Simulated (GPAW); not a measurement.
# Work function of Cr2CCl2 MXene monolayer at several levels, part 2 of 2

Wanted: work functions and dipole of Cr2CCl2 MXene monolayer, with the cost of each level.

GPAW 26.7.0; GPAW, PAW setups; layer in a repeated cell with vacuum, relaxation of atoms and in-plane cell (the session's first sound run).

So far, upper work function (eV): step 3 (plane waves, PBE) 5.21; step 4 (RPBE) 5.13; step 5 (LDA) 5.42; step 6 (revPBE) 5.12.

## 7. Self-consistent run: xc = "vdW-DF2"

Level of this step: GPAW, PAW setups; slab in vacuum (GPAW).

The same geometry under vdW-DF2, to see how far the functional moves the levels against the vacuum (the van der Waals functionals take revPBE setups).

run.py

```python
import json
import numpy as np
from ase import Atoms
from gpaw import GPAW, PW

slab = Atoms(
    ['Cl', 'Cr', 'C', 'Cr', 'Cl'],
    positions=[
        [-0.00000, 1.83484, 8.00000],
        [1.58902, 0.91743, 9.65187],
        [-0.00000, -0.00000, 10.58319],
        [-0.00000, 1.83484, 11.51451],
        [1.58902, 0.91743, 13.16637]],
    cell=[[3.17805, -0.0, 0.0], [-1.58902, 2.75227, 0.0], [0.0, 0.0, 21.1664]],
    pbc=[True, True, False],
    magmoms=[0.0, 2.0, 0.0, 2.0, 0.0])

slab.calc = GPAW(mode=PW(500), xc='vdW-DF2', kpts={'size': (12, 12, 1), 'gamma': True},
                 occupations={'name': 'fermi-dirac', 'width': 0.05}, nbands='160%',
                 convergence={'density': 1e-05}, maxiter=200,
                 poissonsolver={'dipolelayer': 'xy'},
                 symmetry={'tolerance': 1e-3}, txt='slab.txt')
result = {}
energy = slab.get_potential_energy()
fermi = slab.calc.get_fermi_level()
v = slab.calc.get_electrostatic_potential().mean((0, 1)) - fermi
n = slab.calc.get_pseudo_density().mean((0, 1))
L = slab.cell[2, 2]
z = np.arange(len(v)) * L / len(v)
low, high = slab.positions[:, 2].min(), slab.positions[:, 2].max()
below, above = np.interp([low - 5.8, high + 5.8], z, v)
slopes = [np.interp(x, z, np.gradient(v, z)) for x in (low - 5.8, high + 5.8)]
eps = np.array([[slab.calc.get_eigenvalues(k, s) for k in range(len(slab.calc.get_ibz_k_points()))]
                for s in range(slab.calc.get_number_of_spins())]) - fermi
top, bottom = eps[eps < 0].max(), eps[eps > 0].min()
dipole = slab.get_dipole_moment()[2]
print(f'energy {energy:.4f} eV, Fermi level {fermi:.4f} eV, dipole {dipole:.5f} e A')
print(f'potential 5.8 A off the faces, from the Fermi level: lower {below:.4f} eV, upper {above:.4f} eV')
print(f'slope of the potential there: lower {slopes[0]:.5f}, upper {slopes[1]:.5f} eV/A')
print(f'nearest levels on the mesh: {top:.4f} and {bottom:.4f} eV')
print('magnetic moment', round(slab.get_magnetic_moment(), 3))
result.update(energy=energy, fermi=fermi, dipole=dipole, below=below, above=above, slopes=slopes, edges=[top, bottom],
              z=z.tolist(), v=v.tolist(), n=n.tolist(), positions=slab.positions.tolist(),
              forces=slab.get_forces(apply_constraint=False).tolist(), moments=slab.get_magnetic_moments().tolist())
json.dump(result, open('result.json', 'w'))
```

On the command line:

```sh
$ OMP_NUM_THREADS=1 OPENBLAS_NUM_THREADS=1 python run.py
```

Output:

```text
energy -188.8320 eV, Fermi level -0.6497 eV, dipole -0.00004 e A
potential 5.8 A off the faces, from the Fermi level: lower 5.6111 eV, upper 5.6186 eV
slope of the potential there: lower -0.00011, upper 0.00011 eV/A
nearest levels on the mesh: -0.0228 and 0.0090 eV
magnetic moment 2.966
```

Elapsed: 2.6 min, on 1 thread of Arm Neoverse V2, shared host; peak memory 0.52 GiB.

Numbers from this step:

- dipole along the normal: -4.19e-5 e·Å
- levels nearest the Fermi level on the mesh: -0.02278, 0.009037 eV from the Fermi level
- upper work function: 5.619 eV
- lower work function: 5.611 eV
- site moments: 0.002688, 1.478, -0.07987, 1.478, 0.002688 μB
- sum of the site moments: 2.881 μB

The electrostatic potential energy of an electron (without an applied field's), less the Fermi level, planar mean oscillates, so the rows of the table below give means over windows of 1.42 Å about each position, cut where the curve ends. Its maxima inside the range that stand out by 2 % of the span (Å: eV): 8.8: -3.07, 10.2: -10.2, 11.0: -10.2, 12.4: -3.07. Its minima: 8.0: -18.7, 9.6: -14.7, 10.6: -13.3, 11.5: -14.7, 13.1: -18.7.

Table of electrostatic potential energy of an electron (without an applied field's), less the Fermi level, planar mean by z; means over each step:

z (Å), electrostatic potential energy of an electron (without an applied field's), less the Fermi level, planar mean (eV) and a bar from the least value:
```
     0.71        5.6 ##############################
     2.13        5.6 ##############################
     3.55        5.6 ##############################
     4.97        5.6 ##############################
     6.39        5.1 #############################
     7.81       -8.8 #####
     9.23       -8.7 #####
    10.65      -11.6 
    12.07       -8.2 ######
    13.49       -7.8 #######
    14.91        5.3 #############################
    16.33        5.6 ##############################
    17.75        5.6 ##############################
    19.17        5.6 ##############################
    20.59        5.6 ##############################
```

The upper face's work function is 5.619 eV, against 5.208 eV in the first plane-wave PBE run at this geometry.

## 8. OptPBE vdW: xc = "optPBE-vdW"

The same geometry under optPBE-vdW, to see how far the functional moves the levels against the vacuum (the van der Waals functionals take revPBE setups).

Changes to run.py since step 7:

```diff
@@ -17,3 +17,3 @@
 
-slab.calc = GPAW(mode=PW(500), xc='vdW-DF2', kpts={'size': (12, 12, 1), 'gamma': True},
+slab.calc = GPAW(mode=PW(500), xc='optPBE-vdW', kpts={'size': (12, 12, 1), 'gamma': True},
                  occupations={'name': 'fermi-dirac', 'width': 0.05}, nbands='160%',
```

Output:

```text
energy -63.5107 eV, Fermi level -0.5578 eV, dipole -0.00004 e A
potential 5.8 A off the faces, from the Fermi level: lower 5.4519 eV, upper 5.4594 eV
slope of the potential there: lower -0.00009, upper 0.00009 eV/A
nearest levels on the mesh: -0.0078 and 0.0411 eV
magnetic moment 3.196
```

The job ended after 2.5 min (1 thread; peak memory 0.52 GiB).

This step gave:

```
dipole along the normal                    : -4.32e-5 e·Å
levels nearest the Fermi level on the mesh : -0.007837, 0.04107 eV from the Fermi level
upper work function                        : 5.459 eV
lower work function                        : 5.452 eV
site moments                               : 0.001624, 1.589, -0.09040, 1.589, 0.001624 μB
sum of the site moments                    : 3.091 μB
```

The electrostatic potential energy of an electron (without an applied field's), less the Fermi level, planar mean oscillates, so the rows of the table below give means over windows of 1.42 Å about each position, cut where the curve ends. Its maxima inside the range that stand out by 2 % of the span (Å: eV): 8.8: -2.94, 10.2: -10.2, 11.0: -10.2, 12.4: -2.94. Its minima: 8.0: -18.7, 9.6: -14.6, 10.6: -13.3, 11.5: -14.6, 13.1: -18.7.

The electrostatic potential energy of an electron (without an applied field's), less the Fermi level, planar mean by z; means over each step:

| z (Å) | electrostatic potential energy of an electron (without an applied field's), less the Fermi level, planar mean (eV) |
| --- | --- |
| 0.71 | 5.45 |
| 2.13 | 5.45 |
| 3.55 | 5.45 |
| 4.97 | 5.45 |
| 6.39 | 4.93 |
| 7.81 | -8.85 |
| 9.23 | -8.58 |
| 10.65 | -11.6 |
| 12.07 | -8.02 |
| 13.49 | -7.85 |
| 14.91 | 5.12 |
| 16.33 | 5.46 |
| 17.75 | 5.46 |
| 19.17 | 5.46 |
| 20.59 | 5.46 |

The upper face's work function is 5.459 eV, against 5.208 eV in the first plane-wave PBE run at this geometry.

## 9. Real-space grid: mode = "fd"

A real-space grid is a second complete basis, so it checks the plane-wave result.

Changes to run.py since step 8:

```diff
@@ -3,3 +3,3 @@
 from ase import Atoms
-from gpaw import GPAW, PW
+from gpaw import GPAW
 
@@ -17,3 +17,3 @@
 
-slab.calc = GPAW(mode=PW(500), xc='optPBE-vdW', kpts={'size': (12, 12, 1), 'gamma': True},
+slab.calc = GPAW(mode='fd', h=0.18, xc='PBE', kpts={'size': (12, 12, 1), 'gamma': True},
                  occupations={'name': 'fermi-dirac', 'width': 0.05}, nbands='160%',
```

Output:

```text
energy -33.8078 eV, Fermi level -5.2071 eV, dipole -0.00030 e A
potential 5.8 A off the faces, from the Fermi level: lower 5.2034 eV, upper 5.2109 eV
slope of the potential there: lower -0.00000, upper 0.00000 eV/A
nearest levels on the mesh: -0.0252 and 0.0161 eV
magnetic moment 3.269
```

The job ended after 8.2 min (1 thread; peak memory 0.8 GiB).

This step gave:

```
dipole along the normal                    : -3.03e-4 e·Å
levels nearest the Fermi level on the mesh : -0.02520, 0.01607 eV from the Fermi level
upper work function                        : 5.211 eV
lower work function                        : 5.203 eV
site moments                               : 0.002958, 1.626, -0.09451, 1.626, 0.002958 μB
sum of the site moments                    : 3.164 μB
```

The electrostatic potential energy of an electron (without an applied field's), less the Fermi level, planar mean oscillates, so the rows of the table below give means over windows of 1.46 Å about each position, cut where the curve ends. Its maxima inside the range that stand out by 2 % of the span (Å: eV): 8.8: -2.99, 10.2: -10.2, 10.9: -10.2, 12.4: -2.99. Its minima: 8.0: -18.9, 9.7: -14.7, 10.6: -13.3, 11.5: -14.7, 13.1: -18.8.

Electrostatic potential energy of an electron (without an applied field's), less the Fermi level, planar mean against z; means over each step:

| z (Å) | electrostatic potential energy of an electron (without an applied field's), less the Fermi level, planar mean (eV) |
| --- | --- |
| 0.73 | 5.20 |
| 2.19 | 5.20 |
| 3.65 | 5.20 |
| 5.11 | 5.20 |
| 6.57 | 4.26 |
| 8.03 | -9.61 |
| 9.49 | -9.85 |
| 10.95 | -12.3 |
| 12.41 | -8.30 |
| 13.87 | -2.97 |
| 15.33 | 5.13 |
| 16.79 | 5.21 |
| 18.25 | 5.21 |
| 19.71 | 5.21 |

The upper face's work function is 5.211 eV, against 5.208 eV in the first plane-wave PBE run at this geometry.

## 10. Atomic orbitals: mode = "lcao"

Atom-centred orbitals end a few angstrom from the surface, which tests how much the density's tail matters.

Changes to run.py since step 9:

```diff
@@ -17,4 +17,4 @@
 
-slab.calc = GPAW(mode='fd', h=0.18, xc='PBE', kpts={'size': (12, 12, 1), 'gamma': True},
-                 occupations={'name': 'fermi-dirac', 'width': 0.05}, nbands='160%',
+slab.calc = GPAW(mode='lcao', basis='dzp', h=0.18, xc='PBE', kpts={'size': (12, 12, 1), 'gamma': True},
+                 occupations={'name': 'fermi-dirac', 'width': 0.05}, nbands='120%',
                  convergence={'density': 1e-05}, maxiter=200,
```

Output:

```text
energy -32.1893 eV, Fermi level -5.0019 eV, dipole -0.00031 e A
potential 5.8 A off the faces, from the Fermi level: lower 4.9982 eV, upper 5.0057 eV
slope of the potential there: lower 0.00000, upper 0.00000 eV/A
nearest levels on the mesh: -0.0058 and 0.0137 eV
magnetic moment 3.258
```

The job ended after 3 min (1 thread; peak memory 0.29 GiB).

This step gave:

```
dipole along the normal                    : -3.05e-4 e·Å
levels nearest the Fermi level on the mesh : -0.005792, 0.01372 eV from the Fermi level
upper work function                        : 5.006 eV
lower work function                        : 4.998 eV
site moments                               : 1.31e-4, 1.603, -0.09997, 1.603, 1.31e-4 μB
sum of the site moments                    : 3.105 μB
```

The electrostatic potential energy of an electron (without an applied field's), less the Fermi level, planar mean oscillates, so the rows of the table below give means over windows of 1.46 Å about each position, cut where the curve ends. Its maxima inside the range that stand out by 2 % of the span (Å: eV): 8.8: -2.95, 10.2: -10.3, 10.9: -10.3, 12.4: -2.94. Its minima: 8.0: -18.8, 9.7: -14.7, 10.6: -13.4, 11.5: -14.7, 13.1: -18.8.

Table of electrostatic potential energy of an electron (without an applied field's), less the Fermi level, planar mean by z; means over each step:

z (Å), electrostatic potential energy of an electron (without an applied field's), less the Fermi level, planar mean (eV) and a bar from the least value:
```
     0.73        5.0 ##############################
     2.19        5.0 ##############################
     3.65        5.0 ##############################
     5.11        5.0 ##############################
     6.57        4.2 #############################
     8.03       -9.5 #####
     9.49       -9.8 ####
    10.95      -12.3 
    12.41       -8.2 #######
    13.87       -2.9 ################
    15.33        5.0 ##############################
    16.79        5.0 ##############################
    18.25        5.0 ##############################
    19.71        5.0 ##############################
```

The upper face's work function is 5.006 eV, against 5.208 eV in the first plane-wave PBE run at this geometry.

## 11. All levels side by side

Times are for 1 thread of Arm Neoverse V2, shared host. The series side by side:

| no. | run | upper work function (eV) | lower work function (eV) | time | memory (GiB) |
| --- | --- | --- | --- | --- | --- |
| 1 | pw | 5.208 | 5.200 | 2.2 min | 0.33 |
| 2 | RPBE | 5.127 | 5.120 | 2.2 min | 0.32 |
| 3 | LDA | 5.417 | 5.409 | 2.4 min | 0.31 |
| 4 | revPBE | 5.119 | 5.111 | 2.2 min | 0.32 |
| 5 | vdW DF2 | 5.619 | 5.611 | 2.6 min | 0.52 |
| 6 | optPBE vdW | 5.459 | 5.452 | 2.5 min | 0.52 |
| 7 | fd | 5.211 | 5.203 | 8.2 min | 0.8 |
| 8 | lcao | 5.006 | 4.998 | 3 min | 0.29 |

## 12. Side by side

Results and costs are gathered.

This step: comparison of work functions, dipole and cost (GPAW 26.7.0).

Ladder, by row:

| step | code | work function, upper (eV) | work function, lower (eV) | dipole (e Å) | wall time (s) | peak memory (GiB) | threads |
| --- | --- | --- | --- | --- | --- | --- | --- |
| pw | GPAW | 5.208 | 5.2 | -4.40e-5 | 134.1 | 0.33 | 1 |
| RPBE | GPAW | 5.127 | 5.12 | -4.46e-5 | 134.8 | 0.32 | 1 |
| LDA | GPAW | 5.417 | 5.409 | -4.07e-5 | 143.1 | 0.31 | 1 |
| revPBE | GPAW | 5.119 | 5.111 | -4.44e-5 | 132.9 | 0.32 | 1 |
| vdW-DF2 | GPAW | 5.619 | 5.611 | -4.19e-5 | 158 | 0.52 | 1 |
| optPBE-vdW | GPAW | 5.459 | 5.452 | -4.32e-5 | 151.4 | 0.52 | 1 |
| fd | GPAW | 5.211 | 5.203 | -3.03e-4 | 494.2 | 0.8 | 1 |
| lcao | GPAW | 5.006 | 4.998 | -3.05e-4 | 178 | 0.29 | 1 |

## 13. A changed run

One more run, with changed settings.

This step: GPAW, PAW setups; slab in vacuum (GPAW 26.7.0).

Changes to run.py since step 10:

```diff
@@ -3,3 +3,3 @@
 from ase import Atoms
-from gpaw import GPAW
+from gpaw import GPAW, PW
 
@@ -14,8 +14,8 @@
     cell=[[3.17805, -0.0, 0.0], [-1.58902, 2.75227, 0.0], [0.0, 0.0, 21.1664]],
-    pbc=[True, True, False],
+    pbc=[True, True, True],
     magmoms=[0.0, 2.0, 0.0, 2.0, 0.0])
 
-slab.calc = GPAW(mode='lcao', basis='dzp', h=0.18, xc='PBE', kpts={'size': (12, 12, 1), 'gamma': True},
-                 occupations={'name': 'fermi-dirac', 'width': 0.05}, nbands='120%',
-                 convergence={'density': 1e-05}, maxiter=200,
+slab.calc = GPAW(mode=PW(500), xc='PBE', kpts={'size': (12, 12, 1), 'gamma': True},
+                 occupations={'name': 'fermi-dirac', 'width': 0.05}, nbands='160%',
+                 convergence={'density': 1e-05}, maxiter=100,
                  poissonsolver={'dipolelayer': 'xy'},
```

Output:

```text
AssertionError
```

Wall time 0.84 s (1 thread); peak memory 0.16 GiB.

The program refused the input before any cycle.

The fault put into the input: a dipole layer in a cell that repeats along the normal (pbc_z = true).

## 14. What came out

| Item | Value |
| --- | --- |
| work function, upper and lower face | 5.208 and 5.200 eV |
| dipole along the normal | -4.4e-5 e Å, near the numerical noise |

In words: With plane waves and PBE the work function is 5.21 eV on the upper face and 5.20 eV on the lower. Over the sound runs of the table the upper face's work function spans 5.006 (lcao) to 5.619 eV (vdW-DF2). Atomic orbitals miss the plane-wave value by -0.20 eV, since they describe the tail of the density in the vacuum poorly. The starting lattice was a guess from atomic radii; the relaxation moved it by 12 %. One magnetic start was tried; another order may lie lower. The layer's cell and atoms come from the relaxation; spin-orbit coupling and temperature are left out.

[Logs are printed without paths, hosts, clocks, repeated set-up lines and the standing remarks that a program may print on its own settings, such as how far it seeks lower states.]

[Hosts, paths, dates, database ids (printed as entryN), source tags and the programs' standing remarks are cut or masked in the printed files.]
